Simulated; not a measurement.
# PbC (model cell, started as zinc blende): phonon inputs changed, part 2 of 2

Wanted: the effect of changed and faulty phonon settings on PbC (model cell, started as zinc blende).

DFT PBEsol, scalar-relativistic, plane waves, PAW.

So far, highest frequency on the path or at a solved wavevector (cm⁻¹): step 2 (the dispersion) 559.

The structure was built from a prototype and need not be the compound's stable phase.

**3. Test: SCF threshold 1e-07 eV**

The change under test: SCF threshold 1e-07 eV. Left out, the threshold of a response run is 1e-10 eV or tighter, since second derivatives need a tighter ground state than energies do; the typed value is looser. Against the base run the input also has a 2×2×2 q mesh.

Contents of input.yaml:

```yaml
crystal:
  lattice:
    - [0.0, 2.6365247376, 2.6365247376]
    - [2.6365247376, 0.0, 2.6365247376]
    - [2.6365247376, 2.6365247376, 0.0]
  atoms:
    - { symbol: Pb, position: [0.0, 0.0, 0.0] }
    - { symbol: C, position: [0.25, 0.25, 0.25] }
kpoints:
  mp_grid: { grid: [12, 12, 12] }
hamiltonian:
  xc: pbesol
scf:
  occupations: { method: methfessel_paxton, width: 0.15 }
  convergence: { dr2_threshold: 1.0e-07 }
output:
  eigenvalues: true
phonons:
  method: dfpt
  qmesh: [2, 2, 2]
  temperatures: { t_max: 1000, t_step: 50 }
  qpath:
    path:
      - [[0.0, 0.0, 0.0], [-0.5, -0.5, 0.0], [-0.375, -0.375, 0.25]]
      - [[-0.375, 0.0, 0.375], [0.0, 0.0, 0.0], [0.0, 0.0, 0.5], [-0.5, -0.25, 0.25], [-0.5, -0.5, 0.0]]
    npoints: 10
```

On the command line:

```sh
> dft run input.yaml --threads 4 --pin off --max-ram 7168MiB --backend cpu --events-out ev --progress --plain --runs-dir out
```

Numbers of over 12 decimals in the logs are rounded to 6 here.

What it wrote:

```text
[...]
Crystal: 2 atoms, lattice volume = 36.654 Å³
Basis set: ecut = 420 eV, 725 PW (Γ), exchange–correlation on 50×50×50 points (8 copies of the dense FFT grid, shifted against one another)
Bands: 13, of which v1, the nominal top of the filled ones, is band 9 counted from 1 (8 counted from 0)
Symmetry: 24 space group operations
k-points: 72 of 1728 (time reversal used)
[...]
SCF iter   1: F=—  HF=-11998.722734 eV  |F-HF|=—  |Δ(HF+E_count)|=         —  Δρ=8.94e-3  dr2=4.05e-2  ethr=1.77e-3  ⟨swp⟩=5.7  Hψ=5569  notcnv=0
[...]
SCF iter   6: F=-11998.711403 eV  HF=-11998.711403 eV  |F-HF|=9.09e-10  |Δ(HF+E_count)|=   1.68e-7  S|Δr|=    0.00e0  Δρ=3.34e-6  dr2=2.04e-9  ethr=5.56e-10  ⟨swp⟩=12.1  Hψ=7332  notcnv=0
SCF 1 converged in 6 iterations: F = -11998.711403 eV  dr2 = 2.04e-9
[...]
SCF iter   2: F=-11998.711403 eV  HF=-11998.711403 eV  |F-HF|=6.66e-10  |Δ(HF+E_count)|=   2.59e-7  S|Δr|=    0.00e0  Δρ=3.23e-6  dr2=2.27e-9  ethr=1.58e-11  ⟨swp⟩=7.5  Hψ=4444  notcnv=0
SCF 2 converged in 2 iterations: F = -11998.711403 eV  dr2 = 2.27e-9
k-points: 280 of 1728 (irreducible under 4 space group operations, time reversal used)
[...]
SCF iter   5: F=-11998.711482 eV  HF=-11998.711482 eV  |F-HF|=1.82e-12  |Δ(HF+E_count)|=  6.37e-11  Δρ=1.73e-7  dr2=1.14e-11  ethr=1.00e-12  ⟨swp⟩=5.9  Hψ=17833  notcnv=0
[...]
SCF 3 converged in 5 iterations: F = -11998.711482 eV  dr2 = 1.14e-11
NSCF: frozen V_eff on 75 k-points
[...]
SCF converged after 6 iterations
[...]
Free energy (F): -11998.711403 eV
[...]
Internal energy: -11998.711577 eV  (E = F + TS)
E sigma→0 (E₀):  -11998.711447 eV
Entropy (-TS):   0.000174 eV (0.087 meV/atom)
Fermi energy:    10.494375 eV
[...]
--- Band table (eV; the first three rows and the last of 72) ---
  k-point 0: bands = [... 5 lower, -3.5356, 9.2634, 10.4772, 10.4772, 10.4772, 15.9451, 15.9451, 15.9451]
  k-point 1: bands = [... 5 lower, -3.4228, 8.6331, 10.3724, 10.3724, 10.7935, 15.5565, 16.0746, 16.0746]
  k-point 2: bands = [... 5 lower, -3.0878, 7.3792, 10.1081, 10.1081, 11.1097, 15.1952, 16.3721, 16.3721]
  k-point 71: bands = [... 5 lower, 1.0883, 1.9840, 6.5073, 6.8561, 14.1307, 14.6448, 16.5012, 18.1797]
[...]
ASR residual: 3.200e-3 → 0.000e0 eV/Å²; symmetrization residual: 8.674e-9 eV/Å²
  ASR residual per site (eV/Å²): 3.20e-3 1.76e-3
  Γ frequencies (cm⁻¹): 0.00 0.00 0.00 468.99 468.99 468.99
--- Phonons (arbitrary-q DFPT): 3 irreducible q on the 2×2×2 mesh ---
[...]
interpolated dispersion: 62 rows × 6 modes
[...]
```

It took 35 s on 4 threads of Arm Neoverse V2, shared host; peak memory 0.81 GiB; 2.2 min of CPU time.

Numbers from this step:

```
sum-rule residual before enforcement                    : 0.003200 eV/Å²
highest frequency on the path or at a solved wavevector : 545.9 cm⁻¹
mean frequency                                          : 303.1 cm⁻¹
Debye temperature (second moment)                       : 681 K
logarithmic mean frequency                              : 215.2 cm⁻¹
lowest mode on the q mesh (acoustic modes at Γ apart)   : 61.57 cm⁻¹
zero-point energy per atom                              : 56.36 meV
heat capacity at 300 K                                  : 20.00 J/(mol atoms K)
vibrational entropy at 300 K                            : 26.98 J/(mol atoms K)
```

Frequencies (cm⁻¹) solved at each irreducible wavevector; negative means imaginary. Frequencies by wavevector, by row:

| q in reciprocal lattice units | star | mode 1 | mode 2 | mode 3 | mode 4 | mode 5 | mode 6 |
| --- | --- | --- | --- | --- | --- | --- | --- |
| 0 0 0 | 1 | 0 | 0 | 0 | 469 | 469 | 469 |
| 0 0 -0.5 | 4 | 61.6 | 61.6 | 162.9 | 489.5 | 489.5 | 544.4 |
| 0 -0.5 -0.5 | 3 | 82.9 | 82.9 | 167 | 506.2 | 506.2 | 545.9 |

Patterns of degenerate modes are one choice out of their space. The modes at Γ (shares of kinetic energy by element, %):

| mode | frequency (cm⁻¹) | symmetry | Pb % | C % |
| --- | --- | --- | --- | --- |
| 1 | 0.0 | acoustic | 95 | 5 |
| 2 | 0.0 | acoustic | 95 | 5 |
| 3 | 0.0 | acoustic | 95 | 5 |
| 4 | 469.0 | T2 | 5 | 95 |
| 5 | 469.0 | T2 | 5 | 95 |
| 6 | 469.0 | T2 | 5 | 95 |

Displacements in mode 5 (469.0 cm⁻¹), the largest set to 1:
```
Pb1  0.00 -0.06 -0.04
C2   0.00  1.00  0.66
```

With SCF threshold 1e-07 eV the modes at Γ move by less than 0.1 cm⁻¹.

**4. Test: field response on**

The change under test: field response on. The response to a static field needs a gap. Against the base run the input also has no q mesh and a cap on SCF iterations.

input.yaml, the sections that differ from step 3:

```yaml
scf:
  occupations: { method: methfessel_paxton, width: 0.15 }
  max_iter: 80
phonons:
  method: dfpt
  dielectric: true
  rigid_motions: translations
# crystal, kpoints, hamiltonian, output: as in step 3
```

What it wrote:

```text
Engine: dft, aarch64-unknown-linux-gnu
Pseudopotentials: kind: paw
Pseudopotential: Pb, paw, valence charge 14, recommended cutoff 420 eV (normal), Pb.paw
Pseudopotential: C, paw, valence charge 4, recommended cutoff 420 eV (normal), C.paw
Functional definition: PBEsol
  exchange = pbesol_x
  correlation = pbesol_c
Crystal: 2 atoms, lattice volume = 36.654 Å³
Basis set: ecut = 420 eV, 725 PW (Γ), exchange–correlation on 50×50×50 points (8 copies of the dense FFT grid, shifted against one another)
Bands: 13, of which v1, the nominal top of the filled ones, is band 9 counted from 1 (8 counted from 0)
Symmetry: 24 space group operations
k-points: 280 of 1728 (irreducible under 4 space group operations, time reversal used)
Non-local potential: Pb, projectors of the file, l = 0: 2, l = 1: 2, l = 2: 2, l = 3: 2
Non-local potential: C, projectors of the file, l = 0: 2, l = 1: 2, l = 2: 1
PAW form: soft (Blöchl's): semilocal exchange-correlation on the pseudo side does not see the compensation charge
PAW frozen core: Pb, regenerated for the run's functional, and the local potential with it (the file was generated under x = pbe(κ = 0.804, μ = 0.219515), c = pbe(β = 0.066725))
PAW frozen core: C, regenerated for the run's functional, and the local potential with it (the file was generated under x = pbe(κ = 0.804, μ = 0.219515), c = pbe(β = 0.066725))
PAW one-centre angular grid: Pb, 590 points (default); XC on 64 Gauss nodes
PAW one-centre angular grid: C, 110 points (default); XC on 64 Gauss nodes
Initial density: superposition of atomic densities (neutral atoms: chi_scale 0, normalization atom), corrected by the library's trained network
Initial wavefunctions: pseudopotential atomic-orbital guess
Functional: x = pbesol(κ = 0.804, μ = 0.123457), c = pbesol(β = 0.046)
SCF iter   1: F=—  HF=-11998.722754 eV  |F-HF|=—  |Δ(HF+E_count)|=         —  Δρ=8.93e-3  dr2=4.05e-2  ethr=1.77e-3  ⟨swp⟩=5.7  Hψ=21738  notcnv=0
preconditioner: auto → none  [insulator: Δε(μ)=0.296 eV  Ē_g=16.838 eV  σ=0.150 eV  W_gap=0.60  n_scr=14 (ndim 8)  ℏωp=26.0 eV  f_vac=0.003  D(μ)=0.05/eV (n_scr^D=0)  ε∞_Penn≈3.4]
SCF iter   2: F=—  HF=-11998.712332 eV  |F-HF|=—  |Δ(HF+E_count)|=   1.04e-2  S|Δr|=    0.00e0  Δρ=3.03e-3  dr2=4.17e-3  ethr=2.25e-4  ⟨swp⟩=1.0  Hψ=5881  notcnv=0
SCF iter   3: F=—  HF=-11998.711393 eV  |F-HF|=—  |Δ(HF+E_count)|=   9.39e-4  S|Δr|=    0.00e0  Δρ=3.60e-4  dr2=3.07e-5  ethr=2.32e-5  ⟨swp⟩=2.3  Hψ=4504  notcnv=0
SCF iter   4: F=—  HF=-11998.711404 eV  |F-HF|=—  |Δ(HF+E_count)|=   1.02e-5  S|Δr|=    0.00e0  Δρ=1.47e-4  dr2=5.91e-6  ethr=1.70e-7  ⟨swp⟩=2.1  Hψ=6201  notcnv=0
SCF iter   5: F=—  HF=-11998.711404 eV  |F-HF|=—  |Δ(HF+E_count)|=   6.52e-7  S|Δr|=    0.00e0  Δρ=3.11e-5  dr2=4.92e-7  ethr=3.28e-8  ⟨swp⟩=3.0  Hψ=6592  notcnv=0
SCF iter   6: F=—  HF=-11998.711403 eV  |F-HF|=—  |Δ(HF+E_count)|=   8.72e-7  S|Δr|=    0.00e0  Δρ=3.30e-6  dr2=1.94e-9  ethr=2.73e-9  ⟨swp⟩=2.6  Hψ=6055  notcnv=0
SCF iter   7: F=-11998.711403 eV  HF=-11998.711403 eV  |F-HF|=1.82e-11  |Δ(HF+E_count)|=  9.60e-10  S|Δr|=    0.00e0  Δρ=4.77e-7  dr2=4.56e-11  ethr=1.00e-12  ⟨swp⟩=10.0  Hψ=24530  notcnv=0
SCF 1 converged in 7 iterations: F = -11998.711403 eV  dr2 = 4.56e-11
  Residual-converged pass: ⟨swp⟩=1.0  Hψ=4773  notcnv=0  max |occ|·‖R‖ = 7.1e-9 eV (tolerance 1.0e-8 eV)  dr2=4.56e-11  dr2_onsite=3.47e-12  max |Δocc| = 5.9e-14
[...]
Step failed. What follows is not a result of the run: it is the report of the last solve that finished, which converged after 7 SCF iterations.
Free energy (F): -11998.711403 eV
Harris-Foulkes:  -11998.711403 eV  (|F-HF|=1.82e-11)
Internal energy: -11998.711577 eV  (E = F + TS)
E sigma→0 (E₀):  -11998.711447 eV
Entropy (-TS):   0.000174 eV (0.087 meV/atom)
Fermi energy:    10.494364 eV
Step filling:    the computed levels leave a gap of 0.0000 eV = 0.0 smearing widths at the electron count; against every level under it full and every level over it empty, smearing changes F+E_penalty+E_count by +0.079 meV and its σ→0 estimate by +0.036 meV
--- Per-component energies (eV) ---
  E_band       = -24.257941
  E_kinetic    = 376.542004
  E_local      = -1130.329259  (includes V_loc(G=0)·N_el)
  E_nonlocal   = 380.758064
  E_hartree    = 444.814032
  E_xc         = -263.693506
  E_vxc        = -188.604447  (∫ρ·V_xc dr)
  E_paw        = -10357.093899  (= ΣΔE_a)
  E_vpaw       = -352.252299  (= ΣTr[D̂ρ^β])
  E_aug_tail   = 0.000050  (compensation charges beyond the density's cutoff)
  E_ewald      = -1449.792280
  E_core_change = 0.083217  (= ΣΔE_core)
  E_smearing   = 0.000174  (= −TS)
  E_closure    = 0.000000  (closes the sum)
  Σ components = -11998.711403   (vs F -11998.711403, Δ=0.00e0)
--- Band table (eV; the first three rows and the last of 280) ---
  k-point 0: bands = [... 5 lower, -3.5356, 9.2633, 10.4772, 10.4772, 10.4772, 15.9451, 15.9451, 15.9451]
  k-point 1: bands = [... 5 lower, -3.4228, 8.6331, 10.3724, 10.3724, 10.7935, 15.5565, 16.0746, 16.0746]
  k-point 2: bands = [... 5 lower, -3.0878, 7.3791, 10.1081, 10.1081, 11.1097, 15.1952, 16.3721, 16.3721]
  k-point 279: bands = [... 5 lower, 1.0883, 1.9840, 6.5073, 6.8560, 14.1307, 14.6447, 16.5012, 18.1797]
End of that report.
Error: Γ-DFPT ε∞ and Z* are undefined for a ground state with partly filled bands, as here, since free carriers in a crystal screen a static homogeneous field. In a gapped crystal the cause is smearing tails, as with the default Fermi–Dirac width of 0.1 eV at gaps under some 2 eV. If the crystal has a gap, set `scf.occupations.method: fixed`, or, in a phonon run without `phonons.dynamical_quadrupoles`, leave `phonons [...]
```

Elapsed: 4.4 s, on 4 threads; peak memory 0.45 GiB.

The run ended with an error after its SCF cycle had converged; no result of it is taken.

The fault put into the input: a field response asked of a metal.

**5. Summary of results**

| Property | Result |
| --- | --- |
| highest optical mode at the zone centre (no LO-TO term), base | 469 cm⁻¹ |
| lowest optical zone-centre mode, base | 469 cm⁻¹ |
| highest optical mode at the zone centre (no LO-TO term), SCF threshold 1e-07 eV | 469 cm⁻¹ |
| lowest optical zone-centre mode, SCF threshold 1e-07 eV | 469 cm⁻¹ |

**Reading.** With SCF threshold 1e-07 eV the modes at Γ move by less than 0.1 cm⁻¹. With field response on the run ended with an error: a field response asked of a metal. With no gap, or one that is small against the smearing, the frequencies hang on the k mesh and the smearing, most of all near Kohn anomalies. Spin-orbit coupling is left out, which can matter for the heavy elements here. The starting cell was built on a prototype and not taken from a measurement, so the phase need not exist. These are harmonic frequencies at zero temperature: anharmonic shifts, linewidths and thermal expansion are left out.

[Logs are printed without paths, hosts, clocks, repeated set-up lines and the standing remarks that a program may print on its own settings, such as how far it seeks lower states.]

[Hosts, paths, dates, database ids (printed as entryN), source tags and the programs' standing remarks are cut or masked in the printed files.]
